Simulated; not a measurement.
# Core levels in a random alloy: Mg13Tl3 (Tl on 19 % of the Mg sites, one arrangement)

Wanted: how composition and neighbours shift and broaden the core lines of Mg13Tl3 (Tl on 19 % of the Mg sites, one arrangement). Spin–orbit coupling is left out of the bands throughout.

Method: DFT, PBEsol, plane-wave PAW, default files, scalar-relativistic.

## (1) Set-up

Symmetry: C2, No. 5, monoclinic system. The conventional cell has a = 10.609 Å, b = 11.294 Å, c = 8.406 Å, α = 90.00°, β = 129.13°, γ = 90.00°. Nearest to Mg lie 3 Tl at 3.25 to 3.26 Å and 9 Mg at 3.25 to 3.26 Å. Nearest to Mg lie 10 Mg at 3.25 to 3.26 Å and 2 Tl at 3.25 to 3.26 Å. Mg has 10 Mg at 3.25 to 3.26 Å and 2 Tl at 3.25 to 3.26 Å nearest. Nearest to Mg lie 2 Tl at 3.25 Å and 10 Mg at 3.25 to 3.26 Å. Nearest to Tl lie 10 Mg at 3.25 to 3.26 Å and 2 Tl at 3.25 Å. Tl has 10 Mg at 3.25 to 3.26 Å and 2 Tl at 3.25 to 3.26 Å nearest. It derives from Mg. How the cell was made: random alloy; site: Mg; solute: Tl; fraction 0.1875; sites picked by the rule 'random', which a small cell need not show; lattice typed at the start. Farther neighbours are not listed.

## (2) Relaxing the atoms

Atoms near a foreign or missing neighbour move off the ideal sites, so they are relaxed first.

input.yaml reads:

```yaml
crystal:
  lattice:
    - [-4.8904073558, 2.8234780033, 5.3043289815]
    - [-4.8904073558, 2.8234780033, -5.3043289815]
    - [-3.2602715705, -5.6469560067, 5.3043289815]
  atoms:
    - { symbol: Mg, position: [0.875, 0.625, 0.75] }
    - { symbol: Mg, position: [0.375, 0.125, 0.75] }
    - { symbol: Mg, position: [0.25, 0.75, 0.5] }
    - { symbol: Mg, position: [0.75, 0.25, 0.5] }
    - { symbol: Mg, position: [0.625, 0.875, 0.25] }
    - { symbol: Tl, position: [0.125, 0.375, 0.25] }
    - { symbol: Mg, position: [0.5, 0.5, 0.0] }
    - { symbol: Mg, position: [0.0, 0.0, 0.0] }
    - { symbol: Tl, position: [0.3333333333, 0.3333333333, 0.5] }
    - { symbol: Mg, position: [0.8333333333, 0.8333333333, 0.5] }
    - { symbol: Mg, position: [0.7083333333, 0.4583333333, 0.25] }
    - { symbol: Mg, position: [0.2083333333, 0.9583333333, 0.25] }
    - { symbol: Tl, position: [0.0833333333, 0.5833333333, 0.0] }
    - { symbol: Mg, position: [0.5833333333, 0.0833333333, 0.0] }
    - { symbol: Mg, position: [0.9583333333, 0.2083333333, 0.75] }
    - { symbol: Mg, position: [0.4583333333, 0.7083333333, 0.75] }
kpoints:
  mp_grid: { grid: [4, 4, 4] }
scf:
  occupations: { method: fermi_dirac, width: 0.08 }
  n_extra_bands: 16
hamiltonian:
  xc: pbesol
  pseudopotentials: { kind: paw }
output:
  forces: true
relax:
  f_tol: 0.04
  max_steps: 35
```

Run with:

```console
$ dft run input.yaml --threads 4 --pin off --max-ram 14336MiB --backend cpu --events-out ev --progress --plain --runs-dir out
```

Numbers of over 12 decimals in the logs are rounded to 6 here.

The program printed:

```text
scf.n_extra_bands = 16 over 85 filled bands (N_el = 169.0): the run solves 101 bands
Engine: dft, x86_64-unknown-linux-gnu
Pseudopotentials: kind: paw
Pseudopotential: Mg, paw, valence charge 10, recommended cutoff 420 eV (normal), Mg.paw
Pseudopotential: Tl, paw, valence charge 13, recommended cutoff 420 eV (normal), Tl.paw
Functional definition: PBEsol
  exchange = pbesol_x
  correlation = pbesol_c
Crystal: 16 atoms, lattice volume = 390.624 Å³
Basis set: ecut = 420 eV, 7647 PW (Γ), exchange–correlation on 108×108×120 points (8 copies of the dense FFT grid, shifted against one another)
Bands: 101, of which v1, the nominal top of the filled ones, is band 85 counted from 1 (84 counted from 0)
Symmetry: 2 space group operations
Space group: C2 (ITA 5), of the structure as read, at distance tolerance 7.3e-5 Å
k-points: 24 of 64 (time reversal used)
Non-local potential: Mg, projectors of the file, l = 0: 3, l = 1: 2, l = 2: 1
Non-local potential: Tl, projectors of the file, l = 0: 2, l = 1: 2, l = 2: 2, l = 3: 1
PAW form: soft (Blöchl's): semilocal exchange-correlation on the pseudo side does not see the compensation charge
PAW frozen core: Mg, regenerated for the run's functional, and the local potential with it (the file was generated under x = pbe(κ = 0.804, μ = 0.219515), c = pbe(β = 0.066725))
PAW frozen core: Tl, regenerated for the run's functional, and the local potential with it (the file was generated under x = pbe(κ = 0.804, μ = 0.219515), c = pbe(β = 0.066725))
PAW one-centre angular grid: Mg, 110 points (default); XC on 64 Gauss nodes
PAW one-centre angular grid: Tl, 590 points (default); XC on 64 Gauss nodes
Initial density: superposition of atomic densities (neutral atoms: chi_scale 0, normalization atom), corrected by the library's trained network
Initial wavefunctions: pseudopotential atomic-orbital guess
Functional: x = pbesol(κ = 0.804, μ = 0.123457), c = pbesol(β = 0.046)
SCF iter   1: F=—  HF=-58744.109601 eV  |F-HF|=—  |Δ(HF+E_count)|=         —  Δρ=2.22e-3  dr2=3.44e-2  ethr=1.77e-3  ⟨swp⟩=8.3  Hψ=10047  notcnv=0  defer=16
preconditioner: auto → Kerker (q_TF=auto, 2.373 Å⁻¹)  [metal: Δε(μ)=0.019 eV  Ē_g=9.165 eV  σ=0.080 eV  W_gap=0.06  n_scr=88 (ndim 8)  ℏωp=15.1 eV  f_vac=0.000  D(μ)=6.05/eV (n_scr^D=34)]
SCF iter   2: F=—  HF=-58744.101833 eV  |F-HF|=—  |Δ(HF+E_count)|=   7.77e-3  Δρ=1.09e-3  dr2=1.59e-2  ethr=2.04e-5  ⟨swp⟩=2.8  Hψ=4922  notcnv=0  defer=18
SCF iter   3: F=—  HF=-58744.098301 eV  |F-HF|=—  |Δ(HF+E_count)|=   3.53e-3  Δρ=3.24e-4  dr2=2.38e-3  ethr=9.43e-6  ⟨swp⟩=2.0  Hψ=2619  notcnv=0  defer=18
SCF iter   4: F=—  HF=-58744.097742 eV  |F-HF|=—  |Δ(HF+E_count)|=   5.59e-4  Δρ=5.40e-5  dr2=1.48e-5  ethr=1.41e-6  ⟨swp⟩=2.0  Hψ=2740  notcnv=0  defer=18
iter 5 did not close the SCF: its close was put off for the readings that it lacked (scf_convergence_deferred on its scf_iter line)
SCF iter   5: F=-58744.097740 eV  HF=-58744.097741 eV  |F-HF|=1.40e-7  |Δ(HF+E_count)|=   1.07e-6  Δρ=1.30e-5  dr2=7.69e-7  ethr=8.76e-9  ⟨swp⟩=2.0  Hψ=2881  notcnv=0  defer=18
SCF iter   6: F=-58744.097741 eV  HF=-58744.097741 eV  |F-HF|=5.64e-8  |Δ(HF+E_count)|=   6.87e-8  Δρ=4.39e-6  dr2=1.10e-7  ethr=4.55e-10  ⟨swp⟩=1.0  Hψ=5664  notcnv=0
SCF 1 converged in 6 iterations: F = -58744.097741 eV  dr2 = 1.10e-7
  greatest PAW one-centre occupation: 1.000 electrons in one spin orbital (limit 2), on the Mg atom at site 7 (counted from 0), in its partial waves of l = 0
relax step   1: F+E_penalty+E_count = -58744.09774054 eV  Δ(F+E_penalty+E_count) = +0.000e0 eV  max|allowed force component| = 2.193e-1 eV/Å  Δτ_max = 0.0000 Å  (6 SCF iters, dr2 threshold 4.00e-5 eV, accepted)
Initial density: handed on by an earlier stage of this run
Initial wavefunctions: those handed on with the density
iter 1 solved again at ethr=6.28e-6 eV; its pass at ethr=3.10e-3 eV (dr2=1.06e-2 eV) is discarded
SCF iter   1: F=—  HF=-58744.132207 eV  |F-HF|=—  |Δ(HF+E_count)|=         —  Δρ=1.66e-3  dr2=1.06e-2  ethr=6.28e-6  ⟨swp⟩=2.0  Hψ=7920  notcnv=0  defer=32
preconditioner: auto → Kerker (q_TF=auto, 2.373 Å⁻¹)  [metal: Δε(μ)=0.006 eV  Ē_g=9.130 eV  σ=0.080 eV  W_gap=0.02  n_scr=88 (ndim 8)  ℏωp=15.1 eV  f_vac=0.000  D(μ)=6.18/eV (n_scr^D=34)]
SCF iter   2: F=—  HF=-58744.130188 eV  |F-HF|=—  |Δ(HF+E_count)|=   2.02e-3  Δρ=9.69e-4  dr2=3.68e-3  ethr=6.28e-6  ⟨swp⟩=1.7  Hψ=2455  notcnv=0  defer=32
SCF iter   3: F=—  HF=-58744.129359 eV  |F-HF|=—  |Δ(HF+E_count)|=   8.30e-4  Δρ=1.38e-4  dr2=1.40e-4  ethr=2.17e-6  ⟨swp⟩=2.0  Hψ=3138  notcnv=0  defer=32
SCF iter   4: F=—  HF=-58744.129275 eV  |F-HF|=—  |Δ(HF+E_count)|=   8.36e-5  Δρ=6.39e-5  dr2=2.09e-5  ethr=8.26e-8  ⟨swp⟩=2.0  Hψ=3150  notcnv=0  defer=32
SCF iter   5: F=-58744.129269 eV  HF=-58744.129270 eV  |F-HF|=8.33e-7  |Δ(HF+E_count)|=   5.43e-6  Δρ=1.02e-5  dr2=1.17e-6  ethr=1.78e-9  ⟨swp⟩=3.0  Hψ=8103  notcnv=0
SCF 2 converged in 5 iterations: F = -58744.129269 eV  dr2 = 1.17e-6
relax step   2: F+E_penalty+E_count = -58744.12926888 eV  Δ(F+E_penalty+E_count) = -3.153e-2 eV  max|allowed force component| = 7.930e-2 eV/Å  Δτ_max = 0.0802 Å  (5 SCF iters, dr2 threshold 3.00e-6 eV, accepted)
SCF iter   1: F=—  HF=-58744.136907 eV  |F-HF|=—  |Δ(HF+E_count)|=         —  Δρ=1.16e-3  dr2=5.83e-3  ethr=3.35e-5  ⟨swp⟩=4.9  Hψ=5180  notcnv=0  defer=57
preconditioner: auto → Kerker (q_TF=auto, 2.373 Å⁻¹)  [metal: Δε(μ)=0.003 eV  Ē_g=9.131 eV  σ=0.080 eV  W_gap=0.01  n_scr=88 (ndim 8)  ℏωp=15.1 eV  f_vac=0.000  D(μ)=6.23/eV (n_scr^D=34)]
SCF iter   2: F=—  HF=-58744.135946 eV  |F-HF|=—  |Δ(HF+E_count)|=   9.60e-4  Δρ=6.83e-4  dr2=2.04e-3  ethr=3.45e-6  ⟨swp⟩=1.2  Hψ=2813  notcnv=0  defer=57
SCF iter   3: F=—  HF=-58744.135540 eV  |F-HF|=—  |Δ(HF+E_count)|=   4.06e-4  Δρ=1.04e-4  dr2=6.25e-5  ethr=1.21e-6  ⟨swp⟩=2.0  Hψ=3143  notcnv=0  defer=57
SCF iter   4: F=—  HF=-58744.135474 eV  |F-HF|=—  |Δ(HF+E_count)|=   6.68e-5  Δρ=4.64e-5  dr2=1.15e-5  ethr=3.70e-8  ⟨swp⟩=2.0  Hψ=3148  notcnv=0  defer=57
SCF iter   5: F=—  HF=-58744.135471 eV  |F-HF|=—  |Δ(HF+E_count)|=   2.79e-6  Δρ=6.93e-6  dr2=3.97e-7  ethr=6.82e-9  ⟨swp⟩=2.0  Hψ=3120  notcnv=0  defer=57
SCF iter   6: F=-58744.135471 eV  HF=-58744.135471 eV  |F-HF|=2.24e-8  |Δ(HF+E_count)|=   9.97e-8  Δρ=1.81e-6  dr2=2.94e-8  ethr=5.92e-11  ⟨swp⟩=4.0  Hψ=7340  notcnv=0
SCF 3 converged in 6 iterations: F = -58744.135471 eV  dr2 = 2.94e-8
relax step   3: F+E_penalty+E_count = -58744.13547065 eV  Δ(F+E_penalty+E_count) = -6.202e-3 eV  max|allowed force component| = 3.920e-3 eV/Å  Δτ_max = 0.0544 Å  (6 SCF iters, accepted)
SCF converged after 6 iterations
Free energy (F): -58744.135471 eV
Harris-Foulkes:  -58744.135471 eV  (|F-HF|=2.24e-8)
Internal energy: -58744.003293 eV  (E = F + TS)
E sigma→0 (E₀):  -58744.069382 eV
Entropy (-TS):   -0.132178 eV (-8.261 meV/atom)
Fermi energy:    6.552724 eV
--- Per-component energies (eV) ---
  E_band       = -4657.883026
  E_kinetic    = 1972.716511
  E_local      = -23855.821751  (includes V_loc(G=0)·N_el)
  E_nonlocal   = 2208.886004
  E_hartree    = 8547.746399
  E_xc         = -1049.769719
  E_vxc        = -898.240985  (∫ρ·V_xc dr)
  E_paw        = -33714.342430  (= ΣΔE_a)
  E_vpaw       = -1180.914690  (= ΣTr[D̂ρ^β])
  E_aug_tail   = 0.000073  (compensation charges beyond the density's cutoff)
  E_ewald      = -12854.298384
  E_core_change = 0.880005  (= ΣΔE_core)
  E_smearing   = -0.132178  (= −TS)
  E_closure    = -0.000000  (closes the sum)
  Σ components = -58744.135471   (vs F -58744.135471, Δ=0.00e0)
--- Forces (eV/Å), atoms counted from 1 ---
  atom   1  Mg     0.00016815    -0.00296027    -0.00289239
  atom   2  Mg     0.00264774     0.00133451     0.00289239
  atom   3  Mg     0.00017433    -0.00004056     0.00391995
  atom   4  Mg     0.00111137    -0.00010002     0.00362118
  atom   5  Mg     0.00333177    -0.00192360     0.00000000
  atom   6  Tl    -0.00269748     0.00155739     0.00000000
  atom   7  Mg     0.00012229    -0.00013070    -0.00391995
  atom   8  Mg     0.00064230    -0.00091247    -0.00362118
  atom   9  Tl    -0.00073258     0.00049315     0.00021972
  atom  10  Mg     0.00102768     0.00029494     0.00360474
  atom  11  Mg    -0.00259337     0.00126325     0.00272161
  atom  12  Mg    -0.00239069     0.00161430    -0.00272161
  atom  13  Tl    -0.00079338     0.00038786    -0.00021972
  atom  14  Mg     0.00025841    -0.00103747    -0.00360474
  atom  15  Mg    -0.00097103     0.00056062     0.00000000
  atom  16  Mg     0.00071562    -0.00041316     0.00000000
  max |Σ_I F_I| component: 2.11e-5 eV/Å
--- Relaxed structure (3 steps of the walk, 3 accepted, 0 SCFs on fresh bases) ---
  F+E_penalty+E_count = -58744.13547065 eV   max|allowed force component| = 3.920e-3 eV/Å
  atoms:
    - { symbol: Mg, position: [0.874909, 0.622614, 0.746677] }
    - { symbol: Mg, position: [0.372614, 0.124909, 0.753323] }
    - { symbol: Mg, position: [0.251232, 0.746254, 0.498743] }
    - { symbol: Mg, position: [0.751390, 0.248203, 0.504679] }
    - { symbol: Mg, position: [0.623060, 0.873060, 0.250000] }
    - { symbol: Tl, position: [0.124241, 0.374241, 0.25] }
    - { symbol: Mg, position: [0.496254, 0.501232, 0.00125696] }
    - { symbol: Mg, position: [-0.00179711, 0.00139008, -0.0046792] }
    - { symbol: Tl, position: [0.350487, 0.322063, 0.495494] }
    - { symbol: Mg, position: [0.832574, 0.834504, 0.501292] }
    - { symbol: Mg, position: [0.710776, 0.457578, 0.245670] }
    - { symbol: Mg, position: [0.207578, 0.960776, 0.254330] }
    - { symbol: Tl, position: [0.072063, 0.600487, 0.00450638] }
    - { symbol: Mg, position: [0.584504, 0.082574, -0.00129188] }
    - { symbol: Mg, position: [0.959187, 0.209187, 0.750000] }
    - { symbol: Mg, position: [0.457597, 0.707597, 0.75] }
```

It took 96 s on 4 threads of AMD EPYC (Zen 3), shared host; peak memory 1.4 GiB.

Relaxation path:

| step | energy less that of the first step (eV) | largest force component (eV/Å) |
| --- | --- | --- |
| 1 | 0.0000 | 0.2193 |
| 2 | -0.0315 | 0.0793 |
| 3 | -0.0377 | 0.0039 |

Forces are held to the 2 operations that the run works with; a distortion that breaks them can't arise in this run.

The atoms that moved most (Å):

| atom | dx | dy | dz | length |
| --- | --- | --- | --- | --- |
| Tl9 | -0.014 | 0.042 | 0.127 | 0.134 |
| Tl13 | -0.043 | -0.009 | -0.127 | 0.134 |
| Mg4 | -0.013 | -0.028 | 0.042 | 0.052 |
| Mg8 | 0.017 | 0.025 | -0.042 | 0.052 |
| Mg12 | -0.022 | -0.020 | 0.006 | 0.030 |
| Mg11 | 0.006 | 0.029 | -0.006 | 0.030 |
| Mg1 | 0.023 | 0.012 | -0.005 | 0.026 |
| Mg2 | 0.001 | -0.026 | 0.005 | 0.026 |

This step gave:

| Quantity | Value |
| --- | --- |
| free energy | -58744.1355 eV |
| energy at zero smearing | -58744.0694 eV |
| smearing term TS | 0.1322 eV |
| Fermi energy | 6.553 eV |
| symmetry operations | 2 |

The relaxation ends 2.4 meV an atom lower, with a largest force component of 0.0039 eV/Å.

(Continued in part 2 of 3.)

[Logs are printed without paths, hosts, clocks, repeated set-up lines and the standing remarks that a program may print on its own settings, such as how far it seeks lower states.]

[Hosts, paths, dates, database ids (printed as entryN), source tags and the programs' standing remarks are cut or masked in the printed files.]

[Maps of the electrostatic potential energy from the program leave out the sawtooth potential of an applied field or a dipole correction, so their vacuum need not be flat; work functions include it.]
